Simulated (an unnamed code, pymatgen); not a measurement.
# LiZn4As3, a series: Li on site 4 exchanged with Zn on site 3

Space group P4/mmm (no. 123), a = 4.1050 Å, c = 9.8001 Å.

| site | atom | x | y | z |
| --- | --- | --- | --- | --- |
| 1a | As | 0 | 0 | 0 |
| 2h | As | 1/2 | 1/2 | 0.6781 |
| 4i | Zn | 1/2 | 0 | 0.8281 |
| 1b | Li | 0 | 0 | 1/2 |

The structure is made up (other elements in a known structure type) and was relaxed with DFT (PBE) in that symmetry; it need not be stable.

Calculated pattern (pymatgen): kinematic powder X-ray diffraction, neutral independent atoms without anomalous dispersion, Lorentz-polarisation factor of an unpolarised beam without monochromator, no thermal factor.

Radiation: X-rays of λ = 0.1173 Å; lines of intensity 0.1 or more. Sites are counted in the order of the table. The series: Li on site 4 exchanged with Zn on site 3. At x = 0.5 the mixed sites hold 0.875 Zn, 0.125 Li (multiplicity 4); 0.5 Li, 0.5 Zn (multiplicity 1), and the other members scale with x.

Line positions don't change along the series; relative intensities do. The table stops at 5.1°.

| 2θ (°) | hkl | x = 0 | 0.02 | 0.05 | 0.5 |
| --- | --- | --- | --- | --- | --- |
| 1.37 | 002 | 21.0 | 20.8 | 20.3 | 13.7 |
| 1.64 | 100 | 5.0 | 4.8 | 4.7 | 1.9 |
| 1.77 | 101 | 30.9 | 30.7 | 30.3 | 23.9 |
| 2.06 | 003 | 1.0 | 1.0 | 1.1 | 1.4 |
| 2.14 | 102 | 32.1 | 32.9 | 34.2 | 59.7 |
| 2.32 | 110 | 1.0 | 0.9 | 0.8 | 0.2 |
| 2.42 | 111 | 12.6 | 12.9 | 13.3 | 21.4 |
| 2.63 | 103 | 3.7 | 3.9 | 4.1 | 9.9 |
| 2.69 | 112 | 11.9 | 12.2 | 12.5 | 19.2 |
| 2.74 | 004 | 0.5 | 0.5 | 0.5 | <0.1 |
| 3.10 | 113 | 100.0 | 100.0 | 100.0 | 100.0 |
| 3.19 | 104 | 5.0 | 5.2 | 5.5 | 10.9 |
| 3.27 | 200 | 45.6 | 46.0 | 46.8 | 60.2 |
| 3.35 | 201 | 6.1 | 6.0 | 5.8 | 3.4 |
| 3.43 | 005 | 1.3 | 1.3 | 1.2 | 0.6 |
| 3.55 | 202 | 7.8 | 7.7 | 7.6 | 5.1 |
| 3.59 | 114 | 6.2 | 6.4 | 6.6 | 10.6 |
| 3.66 | 210 | 1.3 | 1.2 | 1.2 | 0.5 |
| 3.73 | 211 | 9.1 | 9.1 | 8.9 | 7.1 |
| 3.80 | 105 | 8.1 | 8.1 | 8.1 | 7.4 |
| 3.87 | 203 | 0.7 | 0.7 | 0.7 | 0.9 |
| 3.91 | 212 | 13.0 | 13.3 | 13.8 | 24.0 |
| 4.12 | 006 | 11.0 | 11.1 | 11.3 | 14.6 |
| 4.14 | 115 | 8.8 | 9.0 | 9.2 | 13.0 |
| 4.20 | 213 | 2.1 | 2.2 | 2.3 | 5.5 |
| 4.27 | 204 | 0.6 | 0.6 | 0.5 | <0.1 |
| 4.43 | 106 | 0.5 | 0.5 | 0.4 | 0.1 |
| 4.58 | 214 | 3.7 | 3.8 | 4.0 | 7.8 |
| 4.63 | 220 | 16.6 | 16.8 | 17.1 | 22.0 |
| 4.68 | 221 | 2.2 | 2.2 | 2.1 | 1.2 |
| 4.72 | 116 | 0.3 | 0.3 | 0.2 | <0.1 |
| 4.74 | 205 | 1.9 | 1.9 | 1.8 | 0.9 |
| 4.80 | 007 | 0.6 | 0.6 | 0.6 | 0.4 |
| 4.83 | 222 | 3.1 | 3.0 | 3.0 | 2.0 |
| 4.91 | 300 | 0.3 | 0.3 | 0.3 | 0.1 |
| 4.96 | 301 | 2.0 | 2.0 | 1.9 | 1.6 |
| 5.02 | 215 | 7.2 | 7.2 | 7.2 | 6.6 |
| 5.07 | 223 | 0.2 | 0.2 | 0.2 | 0.3 |
| 5.07 | 107 | 0.5 | 0.5 | 0.5 | 0.2 |
| 5.10 | 302 | 3.0 | 3.0 | 3.1 | 5.5 |

Among lines that reach an intensity of 2 and stay in both lists, at x = 0.5 103 rises most in proportion (3.7 to 9.9) and 100 falls most (5.0 to 1.9). Each list is scaled to its own strongest line, so a change of that line moves all others; ratios of lines are what counts.

The contrast between Li and Zn is 27 electrons for X-rays and 7.58 fm for neutrons (-1.9 and 5.68 fm).

Q: Read x from I(103) = 8.27, I(100) = 2.50.

The ratio I(103)/I(100) runs 0.745 at 0, 0.800 at 0.02, 0.888 at 0.05, 5.113 at 0.5. The sample's 3.308 interpolates to 0.388 on a logarithmic scale of the ratio; the value used was 0.4.

The same ends with neutrons of λ = 1.494 Å (isotropic B of 0.91 Å² (As), 0.96 Å² (Zn) and 1.67 Å² (Li)), 2θ from 10° to 70°, the lines of either list (24 at most); a dash means under 0.1:

| 2θ (°) | hkl | x = 0 | 0.5 |
| --- | --- | --- | --- |
| 17.54 | 002 | 17.6 | 10.3 |
| 20.97 | 100 | 6.8 | 3.0 |
| 22.76 | 101 | 32.7 | 25.6 |
| 27.46 | 102 | 18.4 | 44.8 |
| 29.83 | 110 | 1.1 | 0.5 |
| 31.14 | 111 | 5.6 | 12.6 |
| 33.98 | 103 | 1.4 | 7.1 |
| 34.81 | 112 | 5.9 | 11.9 |
| 35.50 | 004 | 0.8 | - |
| 40.27 | 113 | 100.0 | 100.0 |
| 41.59 | 104 | 3.0 | 9.5 |
| 42.69 | 200 | 38.2 | 55.6 |
| 43.66 | 201 | 7.9 | 4.0 |
| 44.81 | 005 | 1.7 | 0.7 |
| 46.48 | 202 | 10.0 | 5.9 |
| 47.03 | 114 | 4.1 | 8.9 |
| 48.02 | 210 | 2.6 | 1.2 |
| 48.91 | 211 | 14.2 | 11.2 |
| 49.96 | 105 | 11.7 | 10.9 |
| 51.51 | 212 | 10.8 | 26.0 |
| 54.43 | 006 | 11.0 | 16.0 |
| 54.76 | 115 | 7.5 | 12.8 |
| 55.65 | 213 | 1.1 | 5.5 |
| 56.69 | 204 | 1.3 | 0.1 |

Wall times in the study that this comes from, which may hold more runs than are used here (LiZn4As3), all on 4 threads of AMD EPYC 7R13 (Zen 3), shared host:

| program | run | level | atoms | k-mesh | cutoff | runs | wall time |
| --- | --- | --- | --- | --- | --- | --- | --- |
| pymatgen | X-ray powder pattern | – | – | – | – | 5 | 1.2 to 1.3 s each |
| pymatgen | neutron powder pattern | – | – | – | – | 2 | 1.3 s each |
| unnamed code | cell relaxation | PBE | 8 | 7×7×3 | 420 eV | 1 | 21 s |

[A formula made up here can match a known compound.]
